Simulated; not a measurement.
# Is SrCuSn in the AlB2 type a stable metal?

Question: is the lattice of SrCuSn in the AlB2 type stable, and if so, what are its coupling constant and resistivity?

Method: DFT PBEsol, scalar-relativistic, plane waves, PAW; PAW set soft_1.

Most raw output is cut from this account.

The structure was built from a prototype and need not be the compound's stable phase.

## 1. The starting structure

Symmetry: P-6m2, No. 187, hexagonal system. The conventional cell has a = 4.709 Å, b = 4.709 Å, c = 4.944 Å, α = 90.00°, β = 90.00°, γ = 120.00°. Nearest to Sr lie 6 Sn at 3.67 Å and 6 Cu at 3.67 Å. Sn has 3 Cu at 2.72 Å and 6 Sr at 3.67 Å nearest. Nearest to Cu lie 3 Sn at 2.72 Å and 6 Sr at 3.67 Å. Farther neighbours are not listed.

Structure file:

```cif
data_structure
_symmetry_space_group_name_H-M 'P-6m2'
_symmetry_Int_Tables_number 187
_cell_length_a 4.7090
_cell_length_b 4.7090
_cell_length_c 4.9444
_cell_angle_alpha 90.000
_cell_angle_beta 90.000
_cell_angle_gamma 120.000
_cell_volume 94.95
loop_
_atom_site_label
_atom_site_type_symbol
_atom_site_symmetry_multiplicity
_atom_site_Wyckoff_symbol
_atom_site_fract_x
_atom_site_fract_y
_atom_site_fract_z
_atom_site_occupancy
Sr1 Sr 1 a 0.00000 0.00000 0.00000 1
Sn1 Sn 1 d 0.33333 0.66667 0.50000 1
Cu1 Cu 1 f 0.66667 0.33333 0.50000 1
```

## 2. Relaxation

The structure is brought to rest under this functional.

Input file input.yaml:

```yaml
crystal:
  lattice:
    - [4.70897, 0.0, 0.0]
    - [-2.35448, 4.07808, 0.0]
    - [0.0, 0.0, 4.94442]
  atoms:
    - { symbol: Sr, position: [0.0, 0.0, 0.0] }
    - { symbol: Sn, position: [0.33333333, 0.66666667, 0.5] }
    - { symbol: Cu, position: [0.66666667, 0.33333333, 0.5] }
kpoints:
  mp_grid: { grid: [9, 9, 6] }
hamiltonian:
  xc: pbesol
  pseudopotentials: { kind: paw, paw: { folder: soft_1 }, xc_functional: pbe }
scf:
  occupations: { method: gaussian, width: 0.1 }
output:
  forces: true
  stress: true
  eigenvalues: true
relax:
  adjacent_minimum: "off"
  f_tol: 0.005
  max_steps: 80
  cell: { stress_tol: 0.05 }
```

Command:

```
$ dft run input.yaml --threads 4 --pin off --max-ram 12288MiB --backend cpu --events-out ev --progress --plain --runs-dir out
```

Wall time 44 s (4 threads of Intel Xeon Platinum 8488C (Sapphire Rapids), shared host); peak memory 0.68 GiB; 2.8 min of CPU time.

The steps of the relaxation:

```
step  energy less that of the first step (eV)  largest force component (eV/Å)  pressure (GPa)  volume (Å³)
   1                                   0.0000                          0.0000           -6.42        94.95
   2                                  -0.3649                          0.0000           -2.20        82.43
   3                                  -0.3957                          0.0000            1.05        76.80
   4                                  -0.4082                          0.0000            0.17        77.64
   5                                  -0.4087                          0.0000           -0.87        77.42
   6                                  -0.4171                          0.0000           -0.27        77.11
   7                                  -0.4164                          0.0000            0.22        77.05
   8                                  -0.4183                          0.0000            0.02        76.92
   9                                  -0.4183                          0.0000           -0.02        77.02
 10*                                  -0.4164                          0.0000           -0.03        77.02
```

Relaxation steps marked * repeat the geometry before them on a plane-wave basis chosen anew for their cell, so energy and pressure can jump there. Relaxation step 7 was tried and not accepted.

Forces are held to the 12 operations that the run works with; a distortion that breaks them can't arise in this run.

```
conventional cell, symmetrised  before  after   change
                         a (Å)   4.709  4.500   -4.4 %
                         b (Å)   4.709  4.500   -4.4 %
                         c (Å)   4.944  4.392  -11.2 %
              volume (Å³/atom)   31.65  25.67  -18.9 %
```

The relaxed structure:

```xyz
3
Lattice="4.4998 0.0000 0.0000 -2.2499 3.8970 0.0000 0.0000 0.0000 4.3919" Properties=species:S:1:pos:R:3 pbc="T T T"
Sr    0.0000    0.0000    0.0000
Sn    0.0000    2.5980    2.1960
Cu    2.2499    1.2990    2.1960
```

Numbers from this step:

- pressure: -0.02717 GPa
- volume per atom: 25.67 Å³/atom
- metallic on mesh: yes
- gap on the k-mesh: 0 eV

The largest force is now zero by symmetry and the largest stress component 0.028 GPa.

## 3. Relaxing cell and atoms

The relaxation is repeated from the new cell as a check.

input.yaml, the sections that differ from step 2:

```yaml
crystal:
  lattice:
    - [4.4998341067, -2.7585e-06, 0.0]
    - [-2.2499146644, 3.8969720285, 0.0]
    - [0.0, 0.0, 4.3919324775]
  atoms:
    - { symbol: Sr, position: [0.0, 0.0, 0.0] }
    - { symbol: Sn, position: [0.3333333333, 0.6666666667, 0.5] }
    - { symbol: Cu, position: [0.6666666667, 0.3333333333, 0.5] }
kpoints:
  mp_grid: { grid: [9, 9, 8] }
# hamiltonian, scf, output, relax: as in step 2
```

Wall time 42 s (4 threads); peak memory 0.65 GiB.

Relaxation path:

```
step  energy less that of the first step (eV)  largest force component (eV/Å)  pressure (GPa)  volume (Å³)
   1                                   0.0000                          0.0000            0.01        77.02
   2                                  -0.0005                          0.0000           -0.01        76.94
   3                                  -0.0016                          0.0000            0.22        75.93
   4                                  -0.0019                          0.0000           -0.31        76.35
   5                                  -0.0031                          0.0000           -0.32        75.89
   6                                  -0.0091                          0.0000            0.15        73.73
   7                                  -0.0042                          0.0000            0.29        74.75
   8                                  -0.0092                          0.0000            0.01        74.35
   9                                  -0.0099                          0.0000           -0.01        74.14
  10                                  -0.0096                          0.0000           -0.02        74.14
```

The log counts 1 steps on a newly chosen plane-wave basis, not all of them marked here; energy and pressure can jump at such steps. Relaxation step 7 was tried and not accepted.

```
conventional cell, symmetrised  before  after  change
                         a (Å)   4.500  4.638  +3.1 %
                         b (Å)   4.500  4.638  +3.1 %
                         c (Å)   4.392  3.980  -9.4 %
              volume (Å³/atom)   25.67  24.71  -3.7 %
```

Final coordinates:

```xyz
3
Lattice="4.6376 0.0000 0.0000 -2.3188 4.0163 0.0000 0.0000 0.0000 3.9805" Properties=species:S:1:pos:R:3 pbc="T T T"
Sr    0.0000    0.0000    0.0000
Sn    0.0000    2.6775    1.9902
Cu    2.3188    1.3388    1.9902
```

Numbers from this step:

| Item | Value |
| --- | --- |
| pressure | -0.01809 GPa |
| volume per atom | 24.71 Å³/atom |

The largest force is now zero by symmetry and the largest stress component 0.042 GPa.

## 4. Tight relaxation

No force is left; the cell is relaxed once more with another smearing and tight thresholds.

input.yaml, the sections that differ from step 3:

```yaml
crystal:
  lattice:
    - [4.6376104274, -2.843e-06, 0.0]
    - [-2.3188027516, 4.0162898645, 0.0]
    - [0.0, 0.0, 3.9804763066]
  atoms:
    - { symbol: Sr, position: [0.0, 0.0, 0.0] }
    - { symbol: Sn, position: [0.3333333333, 0.6666666667, 0.5] }
    - { symbol: Cu, position: [0.6666666667, 0.3333333333, 0.5] }
kpoints:
  mp_grid: { grid: [6, 6, 8] }
scf:
  occupations: { method: methfessel_paxton, width: 0.2 }
relax:
  adjacent_minimum: "off"
  f_tol: 0.001
  max_steps: 60
  cell: { stress_tol: 0.01 }
# hamiltonian, output: as in step 3
```

It took 13 s on 4 threads; peak memory 0.6 GiB; 49 s of CPU time.

Relaxation path:

```
step  energy less that of the first step (eV)  largest force component (eV/Å)  pressure (GPa)  volume (Å³)
   1                                   0.0000                          0.0000            0.02        74.14
   2                                  -0.0001                          0.0000            0.01        74.22
   3                                  -0.0001                          0.0000            0.01        74.27
   4                                  -0.0001                          0.0000           -0.01        74.31
   5                                  -0.0001                          0.0000            0.00        74.30
   6                                  -0.0001                          0.0000            0.00        74.30
```

The log counts 1 steps on a newly chosen plane-wave basis, not all of them marked here; energy and pressure can jump at such steps.

```
conventional cell, symmetrised  before  after  change
                         a (Å)   4.638  4.632  -0.1 %
                         b (Å)   4.638  4.632  -0.1 %
                         c (Å)   3.980  3.999  +0.5 %
              volume (Å³/atom)   24.71  24.77  +0.2 %
```

The relaxed structure:

```xyz
3
Lattice="4.6319 0.0000 0.0000 -2.3159 4.0113 0.0000 0.0000 0.0000 3.9989" Properties=species:S:1:pos:R:3 pbc="T T T"
Sr    0.0000    0.0000    0.0000
Sn    0.0000    2.6742    1.9994
Cu    2.3159    1.3371    1.9994
```

This step gave:

- pressure: -2.14e-4 GPa
- volume per atom: 24.77 Å³/atom

The largest force is now zero by symmetry and the largest stress component 3.1e-4 GPa, small enough for phonons.

## 5. Lattice stability: q 2×2×2, k 4×4×4

Couplings are defined for a stable lattice alone, so phonons come first.

Input file input.yaml:

```yaml
crystal:
  lattice:
    - [4.6318935387, -2.8395e-06, 0.0]
    - [-2.3159443103, 4.0113388919, 0.0]
    - [0.0, 0.0, 3.9988959654]
  atoms:
    - { symbol: Sr, position: [0.0, 0.0, 0.0] }
    - { symbol: Sn, position: [0.3333333333, 0.6666666667, 0.5] }
    - { symbol: Cu, position: [0.6666666667, 0.3333333333, 0.5] }
kpoints:
  mp_grid: { grid: [4, 4, 4] }
hamiltonian:
  xc: pbesol
  pseudopotentials: { kind: paw, paw: { folder: soft_1 }, xc_functional: pbe }
scf:
  occupations: { method: methfessel_paxton, width: 0.2 }
output:
  eigenvalues: true
phonons:
  method: dfpt
  qmesh: [2, 2, 2]
  temperatures: { t_max: 1000, t_step: 50 }
  qpath:
    path:
      - [[0.0, 0.0, 0.0], [0.5, 0.0, 0.0], [0.33333333, 0.33333333, 0.0], [0.0, 0.0, 0.0], [0.0, 0.0, 0.5], [0.5, 0.0, 0.5], [0.33333333, 0.33333333, 0.5], [0.0, 0.0, 0.5]]
      - [[0.5, 0.0, 0.5], [0.5, 0.0, 0.0]]
      - [[0.33333333, 0.33333333, 0.5], [0.33333333, 0.33333333, 0.0]]
    npoints: 10
```

The job ended after 32 s (4 threads; peak memory 0.73 GiB).

Numbers from this step:

```
share of imaginary modes in the plain interpolation between solved wavevectors : 0.0665
highest frequency, solved or plainly interpolated                              : 172 cm⁻¹
```

Solved on the 2×2×2 mesh alone; all other wavevectors are interpolated. Phonon branches along the path, in cm⁻¹:

```
    point  branch 1  branch 2  branch 3  branch 4  branch 5  branch 6  branch 7  branch 8  branch 9
        Γ         0         0         0       110       123       123       136       162       162
  halfway        40        47        68       107       116       116       126       156       164
        M        62        74        99       102       106       114       123       137       166
  halfway        66        79        96       101       102       110       130       139       162
        K        71        86        92       101       101       105       135       146       153
  halfway        46        54        76       106       112       118       124       156       163
        Γ         0         0         0       110       123       123       136       162       162
  halfway       -36        46        46        84       115       115       124       163       163
        A       -83        76        76        80        99        99       112       165       165
  halfway       -80        72        74        83       100       118       128       159       163
        L       -78        72        82        90       100       129       130       158       161
  halfway       -78        69        74       105       107       127       129       145       169
        H       -78        66        71       114       124       124       126       131       172
  halfway       -80        71        72        89       102       120       130       155       165
        A       -83        76        76        80        99        99       112       165       165
jump to L       -78        72        82        90       100       129       130       158       161
  halfway       -28        74        88        91       105       119       132       147       164
        M        62        74        99       102       106       114       123       137       166
jump to H       -78        66        71       114       124       124       126       131       172
  halfway       -21        75        78        99       117       119       134       139       162
        K        71        86        92       101       101       105       135       146       153
```

Lowest modes at the softest wavevector of the mesh. The modes at q = (0.000, 0.000, 0.500) (shares of kinetic energy by element, %) (negative means imaginary):

```
mode  frequency (cm⁻¹)  Sr %  Sn %  Cu %
   1             -82.9     0    97     3
   2              75.6     0    54    46
   3              75.6     0    54    46
   4              79.8     0     3    97
   5              99.4   100     0     0
   6              99.4   100     0     0
```

Displacements in mode 1 (-82.9 cm⁻¹), the largest set to 1, in the home cell:
```
Sr1  0.00  0.00  0.00
Sn2  0.00  0.00  1.00
Cu3  0.00  0.00 -0.22
```

Displacements in mode 5 (99.4 cm⁻¹), the largest set to 1, in the home cell:
```
Sr1 0.00 1.00 0.00
Sn2 0.00 0.00 0.00
Cu3 0.00 0.00 0.00
```

Among the solved wavevectors the lowest mode, translations apart, is -82.9 cm⁻¹, imaginary.

[end of part 1 of 2]

[Logs are printed without paths, hosts, clocks, repeated set-up lines and the standing remarks that a program may print on its own settings, such as how far it seeks lower states.]

[Hosts, paths, dates, database ids (printed as entryN), source tags and the programs' standing remarks are cut or masked in the printed files.]
